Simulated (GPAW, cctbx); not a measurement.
# What do these deviations say about the bonding?

SrHfO3, Pm-3m (no. 221), a = 4.1570 Å, b = 4.1570 Å, c = 4.1570 Å, α = 90.00°, β = 90.00°, γ = 90.00°.

```csv
atom,mult.,x,y,z
Hf1,1,1/2,1/2,1/2
Sr1,1,0,0,0
O1,3,0,1/2,1/2
```

The structure was built from the perovskite structure type, with a starting volume within about 10 % of a database entry's, and then relaxed; it need not be the stable form.

Absolute values of the static structure factors of the conventional cell from DFT (PBE, GPAW) against free spherical atoms, in electrons:

```csv
hkl,d (Å),free atoms,crystal
010,4.157,39.73,39.98
011,2.939,88.07,87.66
111,2.400,14.24,13.24
020,2.079,101.02,101.72
021,1.859,33.45,33.63
121,1.697,76.25,76.17
022,1.470,86.54,86.57
122,1.386,29.67,29.63
030,1.386,29.67,30.00
031,1.315,68.73,68.90
```

**Question.** Which way does charge move, and which reflections show it best?

Project each element's phase sum on the total phase. |F| rises if density moves to atoms that scatter in phase and falls if it moves to atoms that scatter against it; the rule is for low angles, since changes of shape take over beyond. Where all elements are in phase the terms compete, and the compactness of the donor's and the acceptor's density matters too.

| hkl | Hf in phase | Sr in phase | O in phase | change (e) | (%) |
| --- | --- | --- | --- | --- | --- |
| 010 | +1.0 | -1.0 | +1.0 | +0.24 | +0.6 |
| 011 | +1.0 | +1.0 | -1.0 | -0.41 | -0.5 |
| 111 | +1.0 | -1.0 | -3.0 | -0.99 | -7.0 |
| 020 | +1.0 | +1.0 | +3.0 | +0.70 | +0.7 |
| 021 | +1.0 | -1.0 | +1.0 | +0.18 | +0.5 |
| 121 | +1.0 | +1.0 | -1.0 | -0.09 | -0.1 |
| 022 | +1.0 | +1.0 | +3.0 | +0.04 | 0.0 |
| 122 | +1.0 | -1.0 | +1.0 | -0.03 | -0.1 |

Low-angle reflections that set elements apart and change by more than 0.05 e: 010, 011, 111 and 021. The signs fit a gain of density on O and a loss on Hf and Sr. The best witness is 111, -7.0 %, where O enters with -3.0. The real-space density agrees: Voronoi charges Hf +0.54, Sr +0.35, O -0.30 e. The shortest bond, Hf–O, has Δρ = +0.05 e/Å³ at its midpoint, low for a shared bond; with the charge transfer this is a polar contact.

Measured cost of the runs behind these results (SrHfO3), on shared hosts:

| program | run | level | atoms | k-mesh | cutoff | hardware | wall time |
| --- | --- | --- | --- | --- | --- | --- | --- |
| GPAW | relaxation | PBE | 5 | 4×4×4 | 900 eV | 4 MPI ranks of Arm Neoverse V1 | 34 s |
| GPAW | SCF and density | PBE | 5 | 5×5×5 | 550 eV | 4 MPI ranks of Arm Neoverse V1 | 9.8 s |
| cctbx | structure factors | – | – | – | – | 1 thread of Arm Neoverse V1 | 0.38 s |

Each time is that of one step. Some steps read the files of earlier runs, which need not all be listed here.

[Outputs are excerpts: Python notices, other lines and further rows are left out; steps that failed or that the build refused (PBEsol, TPSS) are not shown.]

[Logs are printed without paths, hosts, clocks, repeated set-up lines and the standing remarks that a program may print on its own settings, such as how far it seeks lower states.]
